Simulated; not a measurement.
# Pt(100) / 4 layers Al(100) / Pt(100): conductance against the plane-wave cutoff, part 2 of 2

Aim: how far does the plane-wave cutoff move the conductance of Pt(100) / 4 layers Al(100) / Pt(100), and what does each rung cost?

unnamed code; plane-wave DFT, PBE, PAW files; ballistic transport by layer matching (Landauer), zero bias.

So far: The starting structure; Rung 1; Rung 2; Rung 3; Rung 4; Rung 5.

## 7. Rung 6

This rung of a ladder sets the plane-wave cutoff to 420 eV.

The input, input.yaml:

```yaml
crystal:
  lattice:
    - [2.7731313745, 0.0, 0.0]
    - [0.0, 2.7731313745, 0.0]
    - [0.0, 0.0, 24.312435605]
  atoms:
    - { symbol: Pt, position: [0.0, 0.0, 0.0403270991] }
    - { symbol: Pt, position: [0.5, 0.5, 0.1209812973] }
    - { symbol: Pt, position: [0.0, 0.0, 0.2016354955] }
    - { symbol: Pt, position: [0.5, 0.5, 0.2822896937] }
    - { symbol: Al, position: [0.0, 0.0, 0.3669625946] }
    - { symbol: Al, position: [0.5, 0.5, 0.4556541982] }
    - { symbol: Al, position: [0.0, 0.0, 0.5443458018] }
    - { symbol: Al, position: [0.5, 0.5, 0.6330374054] }
    - { symbol: Pt, position: [0.0, 0.0, 0.7177103063] }
    - { symbol: Pt, position: [0.5, 0.5, 0.7983645045] }
    - { symbol: Pt, position: [0.0, 0.0, 0.8790187027] }
    - { symbol: Pt, position: [0.5, 0.5, 0.9596729009] }
kpoints:
  mp_grid: { grid: [11, 11, 1] }
hamiltonian:
  xc: pbe
scf:
  occupations: { method: fermi_dirac, width: 0.1 }
output:
  transmission:
    leads: [[0, 1]]
    kmesh: [18, 18]
    e_range: [-0.27, 0.27]
    de: 0.036
basis:
  ecutwfc: 420
```

Command:

```sh
dft run input.yaml --threads 4 --pin off --max-ram 8192MiB --backend cpu --events-out ev --progress --plain --runs-dir out
```

Numbers of over 12 decimals in the logs are rounded to 6 here.

Output:

```text
[...]
Crystal: 12 atoms, lattice volume = 186.969 Å³
Basis set: ecut = 420 eV, 3709 PW (Γ)
Bands: 94, of which v1, the nominal top of the filled ones, is band 78 counted from 1 (77 counted from 0)
Symmetry: 16 space group operations
[...]
k-points: 21 of 121
[...]
SCF iter   1: F=—  HF=-102335.734337 eV  |F-HF|=—  |Δ(HF+E_count)|=         —  Δρ=6.93e-3  dr2=4.28e0  ethr=1.77e-3  ⟨swp⟩=5.4  Hψ=7101  notcnv=0  defer=24
[...]
SCF iter   8: F=-102335.680280 eV  HF=-102335.680280 eV  |F-HF|=5.13e-8  |Δ(HF+E_count)|=   1.17e-8  Δρ=1.24e-6  dr2=5.24e-8  ethr=6.41e-11  ⟨swp⟩=7.0  Hψ=5172  notcnv=0
SCF 1 converged in 8 iterations: F = -102335.680280 eV  dr2 = 5.24e-8
[...]
transmission: 227 of 2200 steps passed
transmission: 440 of 2200 steps passed
[...]
transmission: 2200 of 2200 steps passed
SCF converged after 8 iterations
Free energy (F): -102335.680280 eV
[...]
Internal energy: -102335.254987 eV  (E = F + TS)
E sigma→0 (E₀):  -102335.467634 eV
Entropy (-TS):   -0.425293 eV (-35.441 meV/atom)
Fermi energy:    17.878382 eV
[...]
--- Band table (eV; the first three rows and the last of 21) ---
  k-point 0: bands = [... 74 lower, 16.9056, 17.1910, 17.4702, 17.6405, 17.6405, 17.7155, 17.8531, 18.1799, ... 12 higher]
  k-point 1: bands = [... 74 lower, 16.9385, 17.2050, 17.2768, 17.5957, 17.6094, 17.6553, 17.9391, 17.9413, ... 12 higher]
  k-point 2: bands = [... 74 lower, 16.9751, 17.0220, 17.0795, 17.4667, 17.7927, 18.0328, 18.0736, 18.5933, ... 12 higher]
  k-point 20: bands = [... 74 lower, 18.2512, 18.2659, 18.2734, 18.2958, 18.4742, 18.9409, 19.0506, 19.6823, ... 12 higher]
--- Transmission ---
  basis      : 69 plane waves across, 40 finite elements along
  points     : 55, standing for a mesh of 18 x 18
[...]
filled         : 4.2 meV over the level at which it is neutral
    channels       : 2.200617e0 a spin
[...]
slowest decay  : 0.0410 /Å at (0.4444, 0.0556)
  junction   : crystal 0 to crystal 0, 0.70 to 23.05 Å
    transmission   : 5.948015e-1 a spin
[...]
resistance     : 1.2334e-3 Ω µm² beyond half of each lead's own
```

Wall time 33 s (4 threads of Arm Neoverse V2, shared host); peak memory 0.76 GiB; 1.9 min of CPU time.

This step gave:

```yaml
free_energy: -102335.6803 eV
energy_at_zero_smearing: -102335.4676 eV
fermi_energy: 17.88 eV
cell_area: 7.690 Å²
step_of_the_lead_s_potential: 27.9 meV
ballistic_conductance_of_the_lead: 2.18e15 S/m²
estimated_errors_of_the_lead_s_conductance: 0, 6.9, 0.5 % (band edges, k-mesh, distance from neutral)
lead_conductance_per_cell: 2.169 G₀
conductance_of_the_junction: 5.91e14 S/m²
junction_conductance_per_cell: 0.5869 G₀
estimated_errors_of_the_junction_s_conductance: 0.1, 0.1, 14.5, 44.8, 0.3 % (energy step, band edges, k-mesh, leads' steps, distance from neutral)
area_resistance_that_the_stack_adds_contact_term_taken_off_spin_by_spin: 1.233 fΩ m²
```

Per spin. The transmission, zone mean by energy, zero at the Fermi level:

| energy (eV) | transmission, zone mean |
| --- | --- |
| -0.270 | 0.524 |
| -0.234 | 0.527 |
| -0.198 | 0.551 |
| -0.162 | 0.516 |
| -0.126 | 0.503 |
| -0.090 | 0.517 |
| -0.054 | 0.566 |
| -0.018 | 0.599 |
| 0.018 | 0.595 |
| 0.054 | 0.610 |
| 0.090 | 0.596 |
| 0.126 | 0.583 |
| 0.162 | 0.585 |
| 0.198 | 0.587 |
| 0.234 | 0.589 |
| 0.270 | 0.548 |

The lead's potential steps by 28 meV from period to period, which the log calls too much for a lead. The program estimates the junction's conductance to 14 % from the k-mesh, 0.3 % from the leads' distance from neutral and 45 % from their steps; more lead layers would test the latter.

## 8. Rung 7

This rung of a ladder sets the plane-wave cutoff to 500 eV.

Changes to input.yaml since step 7:

```diff
@@ -31,2 +31,2 @@
 basis:
-  ecutwfc: 420
+  ecutwfc: 500
```

Output:

```text
[...]
Crystal: 12 atoms, lattice volume = 186.969 Å³
Basis set: ecut = 500 eV, 4673 PW (Γ)
Bands: 94, of which v1, the nominal top of the filled ones, is band 78 counted from 1 (77 counted from 0)
Symmetry: 16 space group operations
[...]
k-points: 21 of 121
[...]
--- Transmission ---
  basis      : 81 plane waves across, 41 finite elements along
  points     : 55, standing for a mesh of 18 x 18
[...]
filled         : 4.2 meV over the level at which it is neutral
    channels       : 2.200617e0 a spin
[...]
slowest decay  : 0.0410 /Å at (0.4444, 0.0556)
  junction   : crystal 0 to crystal 0, 0.70 to 23.05 Å
    transmission   : 5.944301e-1 a spin
[...]
resistance     : 1.2318e-3 Ω µm² beyond half of each lead's own
[key lines of the parts left out:]
SCF converged after 8 iterations
Free energy (F): -102335.695684 eV
Fermi energy:    17.878171 eV
```

Run time: 48 s. Hardware: 4 threads; peak memory 0.9 GiB.

This step gave:

| Item | Value |
| --- | --- |
| free energy | -102335.6957 eV |
| energy at zero smearing | -102335.4830 eV |
| conductance of the junction | 5.92e14 S/m² |
| junction conductance per cell | 0.5875 G₀ |
| estimated errors of the junction's conductance | 0.1, 0.2, 14.6, 19.3, 0.3 % (energy step, band edges, k-mesh, leads' steps, distance from neutral) |
| area resistance that the stack adds (contact term taken off, spin by spin) | 1.232 fΩ m² |

Per spin. Transmission, zone mean against energy, zero at the Fermi level:

| energy (eV) | transmission, zone mean |
| --- | --- |
| -0.270 | 0.524 |
| -0.234 | 0.527 |
| -0.198 | 0.551 |
| -0.162 | 0.516 |
| -0.126 | 0.503 |
| -0.090 | 0.517 |
| -0.054 | 0.566 |
| -0.018 | 0.599 |
| 0.018 | 0.594 |
| 0.054 | 0.610 |
| 0.090 | 0.596 |
| 0.126 | 0.583 |
| 0.162 | 0.585 |
| 0.198 | 0.587 |
| 0.234 | 0.589 |
| 0.270 | 0.548 |

The conductance of the junction is 5.9e14 S/m², 0.098 % over the 5.9e14 S/m² of the last finished run, within the error estimates, leads' steps apart, of 14 and 15 %. The estimate from the leads' steps, 19 %, is larger still.

## 9. Rung 8

This rung of a ladder sets the plane-wave cutoff to 600 eV.

Changes to input.yaml since step 8:

```diff
@@ -31,2 +31,2 @@
 basis:
-  ecutwfc: 500
+  ecutwfc: 600
```

Output:

```text
[...]
Crystal: 12 atoms, lattice volume = 186.969 Å³
Basis set: ecut = 600 eV, 6265 PW (Γ)
Bands: 94, of which v1, the nominal top of the filled ones, is band 78 counted from 1 (77 counted from 0)
Symmetry: 16 space group operations
[...]
k-points: 21 of 121
[...]
--- Transmission ---
  basis      : 97 plane waves across, 41 finite elements along
  points     : 55, standing for a mesh of 18 x 18
[...]
filled         : 4.1 meV over the level at which it is neutral
    channels       : 2.200617e0 a spin
[...]
slowest decay  : 0.0410 /Å at (0.4444, 0.0556)
  junction   : crystal 0 to crystal 0, 0.70 to 23.05 Å
    transmission   : 5.942151e-1 a spin
[...]
resistance     : 1.2295e-3 Ω µm² beyond half of each lead's own
[key lines of the parts left out:]
SCF converged after 8 iterations
Free energy (F): -102335.697794 eV
Fermi energy:    17.878139 eV
```

Wall time 67 s (4 threads); peak memory 1.1 GiB.

This step gave:

* free energy: -102335.6978 eV
* energy at zero smearing: -102335.4852 eV
* ballistic conductance of the lead: 2.19e15 S/m²
* conductance of the junction: 5.93e14 S/m²
* junction conductance per cell: 0.5883 G₀
* estimated errors of the junction's conductance: 0.1, 0.2, 14.7, 26.2, 0.2 % (energy step, band edges, k-mesh, leads' steps, distance from neutral)
* area resistance that the stack adds (contact term taken off, spin by spin): 1.229 fΩ m²

Per spin. Table of transmission, zone mean by energy, zero at the Fermi level:

(Unchanged from step 8.)

The conductance of the junction is 5.9e14 S/m², 0.14 % over the 5.9e14 S/m² of the last finished run, within the error estimates, leads' steps apart, of 15 and 15 %. The estimate from the leads' steps, 26 %, is larger still.

## 10. All levels side by side

Times are for 4 threads of Arm Neoverse V2, shared host. The runs compared:

| no. | rung (eV) | conductance of the junction (S/m²) | area resistance that the stack adds (contact term taken off, spin by spin) (fΩ m²) | time | memory (GiB) |
| --- | --- | --- | --- | --- | --- |
| 1 | 420 | 5.91e14 | 1.233 | 33 s | 0.76 |
| 2 | 500 | 5.92e14 | 1.232 | 48 s | 0.9 |
| 3 | 600 | 5.93e14 | 1.229 | 67 s | 1.1 |

The runs together. Transmission, zone mean, 420 = 500 = 600 against energy, zero at the Fermi level:

| energy (eV) | transmission, zone mean, 420 = 500 = 600 |
| --- | --- |
| -0.270 | 0.524 |
| -0.234 | 0.527 |
| -0.198 | 0.551 |
| -0.162 | 0.516 |
| -0.126 | 0.503 |
| -0.090 | 0.517 |
| -0.054 | 0.566 |
| -0.018 | 0.599 |
| 0.018 | 0.595 |
| 0.054 | 0.610 |
| 0.090 | 0.596 |
| 0.126 | 0.583 |
| 0.162 | 0.585 |
| 0.198 | 0.587 |
| 0.234 | 0.589 |
| 0.270 | 0.548 |

## 11. What came out

```json
{
  "conductance, plane-wave cutoff 420": "0.5913×10¹⁵ S/m²",
  "conductance, plane-wave cutoff 500": "0.5919×10¹⁵ S/m²",
  "conductance, plane-wave cutoff 600": "0.5927×10¹⁵ S/m²"
}
```

In words: Over the ladder the conductance spans 35 %. Distance from the last rung (600, 67 s): 150: 27 % in 25 s; 200: 6.3 % in 28 s; 250: 2.6 % in 12 s; 300: 0.53 % in 17 s; 360: 0.071 % in 24 s; 420: 0.24 % in 33 s; 500: 0.14 % in 48 s. From 300 on, every rung lies within 2 % of the last, at 25 % of its time. That rung is coarser than advised, so other results of it aren't to be trusted. The area resistance, a difference of two terms and so more sensitive, spans 1.23 to 1.23 fΩ m² over the rungs at advised settings. The last rung is a reference, not a proven limit, and errors from the settings that all rungs share don't show in this ladder. Spin-orbit coupling is left out, which matters for Pt. Among the rungs at advised settings, a lead's potential steps by up to 28 meV from period to period, which the log calls too much, so longer leads could move the result. Among the rungs at advised settings, the program's error estimate for the conductance, leads' steps apart, is near 15 %. Among the rungs at advised settings, the program's estimate of the error from the leads' steps alone runs to 45 %. Al(100) is compressed by 3.1 % in plane to fit Pt(100), at its own atomic volume.

[Logs are printed without paths, hosts, clocks, repeated set-up lines and the standing remarks that a program may print on its own settings, such as how far it seeks lower states.]

[Hosts, paths, dates, database ids (printed as entryN), source tags and the programs' standing remarks are cut or masked in the printed files.]
